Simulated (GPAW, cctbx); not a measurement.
# TlCuAg2O4: deformation density and structure factors from DFT

Aim: compute the bonding part of the density of TlCuAg2O4, find which reflections carry it, and see how it biases an ordinary refinement.

The cell comes from substitution in a known structure type and wasn't matched to any measured phase. All numbers below are calculated.

## 1. Relax the structure

The density hangs on the geometry, so cell and atoms are relaxed first, with the symmetry held. The cutoff is set higher than for the density because stress converges slowly with plane waves.

Settings: GPAW 26.7.0, PBE, 900 eV, 4×4×4 k-points, Fermi–Dirac width 0.05 eV, BFGS to 0.03 eV/Å.

```text
cell
1.0
     3.362000000    3.385500000    0.000000000
     3.362000000   -3.385500000    0.000000000
    -3.362000000    0.000000000   -4.859500000
Tl Ag Cu O
1 2 1 4
Direct
0.500000000 0.500000000 0.000000000
0.000000000 0.000000000 0.000000000
0.250000000 0.750000000 0.500000000
0.750000000 0.250000000 0.500000000
0.266400000 0.266400000 0.532800000
0.733600000 0.733600000 0.467200000
0.976900000 0.476900000 0.953800000
0.523100000 0.023100000 0.046200000
```

```console
$ OMP_NUM_THREADS=1 mpirun -n 4 gpaw python run.py > gpaw.log
```

```text
BFGS:    0      -34.334744        0.766965
BFGS:    1      -34.369403        0.768053
BFGS:    2      -34.706122        0.485705
BFGS:    3      -34.715359        0.595965
...
BFGS:   12      -34.804757        0.190341
BFGS:   13      -34.811403        0.099133
BFGS:   14      -34.813612        0.021859
cell  4.5809 4.5809 5.9402  112.67 112.67 90.02
volume 104.496 A^3, largest force 0.021 eV/A, largest stress 0.21 GPa
```

After 14 steps the volume has changed by -5.5 % and the energy by -0.479 eV; the largest stress left is 0.21 GPa. It took 9.5 min on 4 cores of Intel(R) Xeon(R) Platinum 8488C (Sapphire Rapids) (shared host), peak memory 1.9 GiB.

Relaxed structure: F222 (no. 22), a = 6.4773 Å, b = 6.4795 Å, c = 9.9592 Å, α = 90.00°, β = 90.00°, γ = 90.00°.

| atom | mult. | x | y | z |
| --- | --- | --- | --- | --- |
| Tl1 | 4 | 1/2 | 0 | 0 |
| Ag1 | 4 | 0 | 0 | 0 |
| Ag2 | 4 | 3/4 | 3/4 | 1/4 |
| Cu1 | 4 | 3/4 | 1/4 | 1/4 |
| O1 | 8 | 1/2 | 0 | 0.2306 |
| O2 | 8 | 3/4 | 1/4 | 0.0544 |

## 2. Density and charge transfer

X-rays see the whole electron density, so the PAW density is rebuilt with its core regions. Subtracting spherical free atoms from the same code cancels the cores and leaves the deformation density Δρ, the part due to bonding.

Settings: PBE, 550 eV, 5×5×5 k-points, Fermi–Dirac width 0.05 eV; primitive cell of 8 atoms.

```console
$ OMP_NUM_THREADS=1 mpirun -n 4 gpaw python run.py > gpaw.log
```

```text
|iter:   1|       0s |  -44.796982 | -0.15 |       |
|iter:   2|       3s |  -38.316836 | -1.05 | -0.95 |
|iter:   3|       5s |  -36.449045 | -1.85 | -1.09 |
...
|iter:  11|      25s |  -33.973673c| -5.88 | -3.42 |
|iter:  12|      27s |  -33.973686c| -6.16 | -3.74 |
|iter:  13|      29s |  -33.973700c| -7.61c| -4.51c|
```

```text
gpts.py:43: UserWarning: Initial realspace grid (25,25,35) inconsistent with symmetries.
gpts.py:43: UserWarning: Initial realspace grid (25,25,35) inconsistent with symmetries.
gpts.py:43: UserWarning: Initial realspace grid (25,25,35) inconsistent with symmetries.
gpts.py:43: UserWarning: Initial realspace grid (25,25,35) inconsistent with symmetries.
gpts.py:70: UserWarning: Using symmetrized grid: (35,35,35).
gpts.py:70: UserWarning: Using symmetrized grid: (35,35,35).
gpts.py:70: UserWarning: Using symmetrized grid: (35,35,35).
gpts.py:70: UserWarning: Using symmetrized grid: (35,35,35).
grid (70, 70, 70)  electrons 236.000  moved by bonding 1.842 e
deformation density beyond 0.5 A of the nuclei: max 0.197, min -0.828 e/A^3
atom        x       y       z   Voronoi charge  moment
Tl1    0.5000  0.5000  0.0000      0.436       0.00
Ag2    0.0000  0.0000  0.0000      0.304       0.00
Ag3    0.2500  0.7500  0.5000      0.337       0.00
Cu4    0.7500  0.2500  0.5000      0.411       0.00
O 5    0.2694  0.2694  0.5389     -0.377       0.00
O 6    0.7306  0.7306  0.4611     -0.377       0.00
O 7    0.9456  0.4456  0.8912     -0.367       0.00
O 8    0.5544  0.0544  0.1088     -0.367       0.00
mean inner potential of superposed free atoms 19.952 V
total magnetic moment 0.000 muB
```

Deformation density in a plane through the shortest contact of the Cu atom at the origin, in 0.01 e/Å³ (clipped at ±99); x from -1.6 to 3.5 Å, y from 2.4 down to -2.4 Å:

```text
 -7   4  13   .   .   .   8   3   0  -2   3   .   .   .   2  -2
 -8   3  10   7   .   .   7   3  -1  -2   0   .   .  -6   0  -1
 -6  -1   4   7  10   9   5   1  -1  -2  -6  -8  -9  -6  -3  -1
 -1  -1   0   2   4   3   0  -1  -1   0   0  -1  -2  -1  -1  -1
  5   2  -1  -3  -6  -8  -4  -2   2   5   8   9   6   1   0  -1
  8  10   1 -12   1   .  -9  -5   9  12   .  14   8   3   0  -1
  .  18   0 -57   .   . -99 -12  14  11   .   .   7   3   0  -1
  9  10   1 -12   1   .  -9  -5   9  12   .  13   8   3   0  -1
  5   2  -1  -3  -6  -8  -4  -2   2   5   8   9   6   1   0  -1
 -1  -1   0   2   4   3   0  -1  -1   0   0  -1  -2  -1  -1  -1
 -6  -1   4   7  10   9   5   1  -1  -2  -6  -8  -9  -6  -3  -1
 -8   3  10   8   .   .   7   3  -1  -2   0   .   .  -6   0  -1
 -7   4  13   .   .   .   8   3   0  -2   3   .   .   .   2  -2
```

Atoms in or within 0.15 Å of the plane: Ag (2.5, -2.3), Ag (2.5, 2.3), Cu (0.0, 0.0), O (-0.2, -2.3), O (-0.2, 2.3), O (1.9, 0.0) Å. Dots mark points within about 0.45 Å of a nucleus; large values next to them are atomic features.

O gains most (-0.37 e) and Tl loses most (+0.44 e), in averages over each element's sites, as electronegativity suggests. Such charges fall far short of formal ones, since overlapping free atoms already put density on their neighbours. Along the shortest contact from the Cu atom at the map's origin, Cu–O at 1.95 Å, Δρ is +0.06 e/Å³ at the midpoint and highest, +0.19, 1.33 Å from Cu (points within 0.5 Å of a nucleus left out): little sits at the middle, as in a polar contact, whose build-up shifts to the more electronegative atom. At the midpoints of other shortest contacts it is +0.01 (Tl–O, 2.30 Å), +0.01 (Ag–O, 2.30 Å), 0.00 (O–O, 2.88 Å) and -0.02 (Tl–Ag, 3.24 Å) e/Å³. Point values carry grid noise of about 0.01 e/Å³. The run needed 13 iterations, 45 s.

## 3. From the density to structure factors

The Fourier components of Δρ, added to those of the free atoms, give the static X-ray structure factors; the Mott–Bethe relation turns them into the Fourier components V of the potential that fast electrons feel.

```text
static structure factors of the conventional cell: F in electrons, V (Mott-Bethe) in volts
   h  k  l      d  |F| table  |F| free   |F| DFT   change   |V| free  |V| DFT  change %
   0  0  2  4.9796   187.362   187.417   187.247   -0.171     2.200    2.246      2.1
   1  1  1  4.1618   144.282   144.302   144.243   -0.059     1.544    1.562      1.2
   0  2  0  3.2397   189.419   189.726   190.218    0.491     2.103    2.047     -2.7
   2  0  0  3.2386   189.410   189.717   190.209    0.491     2.103    2.046     -2.7
   0  2  2  2.7156   607.633   606.991   602.119   -4.872     7.868    8.262      5.0
   2  0  2  2.7149   607.602   606.959   602.088   -4.871     7.867    8.261      5.0
   1  1  3  2.6881   146.463   146.671   147.613    0.942     2.175    2.031     -6.6
   0  0  4  2.4898   722.621   721.006   721.732    0.726    11.177   11.128     -0.4
   2  2  0  2.2905   742.348   740.470   742.706    2.236    11.709   11.580     -1.1
   2  2  2  2.0809   166.347   166.922   167.653    0.732     1.357    1.323     -2.6
   1  3  1  2.0069   129.915   130.149   130.592    0.443     0.987    0.967     -2.0
   3  1  1  2.0064   129.908   130.142   130.585    0.443     0.986    0.966     -2.0
   0  2  4  1.9742   197.825   198.213   199.411    1.198     2.282    2.231     -2.2
   2  0  4  1.9739   197.817   198.205   199.403    1.198     2.282    2.231     -2.2
```

The largest X-ray change is -4.87 e on 022, 0.8 % of |F|. For electrons V goes as (Z − F)/g², so a change of F counts against Z − F, which is small at low angle and wherever the atoms' terms cancel: |V| of 113 moves by -6.6 % (2.17 to 2.03 V) against +0.6 % in |F|. The tabulated Hartree–Fock atoms differ from the free DFT atoms by up to 1.88 e, so the choice of reference atom matters too.

## 4. The functional ladder

The same geometry is run with other functionals, to see whether the bonding signal is larger than the spread between approximations. Free atoms are LDA for LDA and PBE otherwise; meta-GGAs and hybrids keep PBE cores. Any other changed setting is in the row's label.

```
   run  ΔF 022 (e)  ΔF 202 (e)  ΔF 220 (e)  q(O) (e)  moved (e)     time
   PBE      -4.872      -4.871      +2.236    -0.372      1.842     45 s
   LDA      -4.721      -4.720      +1.796    -0.358      1.731     47 s
r2SCAN      -4.964      -4.963      +2.955    -0.398      2.082  2.1 min
```

At the base's settings ΔF(022) spans -4.964 to -4.721 e, a spread of 5 % of the PBE value; over the three listed reflections the spread is at most 52 %, so the sign holds and the size hangs on the functional. Times are from shared hosts.

## 5. Refining ordinary atoms against data with bonding

Routine crystallography fits spherical atoms. To see the bias, intensities are simulated from tabulated atoms plus the DFT change ΔF, so that bonding alone can misfit (3490 reflections of the full sphere, merged to the counts below, to 0.5 Å, 1.5 % proportional noise plus counting noise, assumed isotropic U as listed, Δρ smeared by the mean U) and refined with cctbx over different ranges.

| range | data | R1 | GooF | U Tl1 (true 0.0044) | U Ag1 (true 0.0055) | U Ag2 (true 0.0055) | U Cu1 (true 0.0065) | largest shift (Å) | Δρ max, min (e/Å³) |
| --- | --- | --- | --- | --- | --- | --- | --- | --- | --- |
| all data | 883 | 0.0058 | 0.94 | 0.0044 | 0.0055 | 0.0055 | 0.0066 | 0.0009 | 0.50, -0.51 |
| low resolution, d > 0.84 | 189 | 0.0053 | 1.05 | 0.0044 | 0.0058 | 0.0059 | 0.0059 | 0.0023 | 0.37, -0.44 |
| high order, d < 0.75 | 618 | 0.0063 | 0.92 | 0.0044 | 0.0054 | 0.0053 | 0.0069 | 0.0024 | 0.30, -0.37 |
| occupancies free, d > 0.7 | 334 | 0.0051 | 0.96 | 0.0045 | 0.0055 | 0.0053 | 0.0067 | 0.0018 | 0.30, -0.39 |

With all data GooF is 0.94, so at this noise the bonding hardly shows; the top residual peak, near noise level, lies 0.55 Å from O and 2.29 Å from Ag. No U is off by more than 3 s.u. at low resolution. With Tl1 held at 1 and the scale free, the other occupancies refine to Ag1 0.996(0.004), Ag2 0.992(0.006), Cu1 1.005(0.008) and O1 1.025(0.013), on sites that are all full: they absorb part of the misfit, and only ratios to the fixed site mean anything.

## 6. Answer

Bonding moves 1.84 e in the primitive cell of TlCuAg2O4 and changes the structure factors of the conventional cell in the table above by at most 4.87 e (022, 0.8 %). The shortest bond, Cu–O, has Δρ = +0.06 e/Å³ at its midpoint, low for a shared bond; with the charge transfer this is a polar contact. At the base's settings ΔF(022) spans -4.964 to -4.721 e, a spread of 5 % of the PBE value; over the three listed reflections the spread is at most 52 %, so the sign holds and the size hangs on the functional. With all data GooF is 0.94, so at this noise the bonding hardly shows. Limits: static density, frozen cores, no spin–orbit coupling; no Hubbard U on Cu.

[Outputs are excerpts: Python notices, other lines and further rows are left out; steps that failed or that the build refused (PBEsol, TPSS) are not shown.]

[Logs are printed without paths, hosts, clocks, repeated set-up lines and the standing remarks that a program may print on its own settings, such as how far it seeks lower states.]
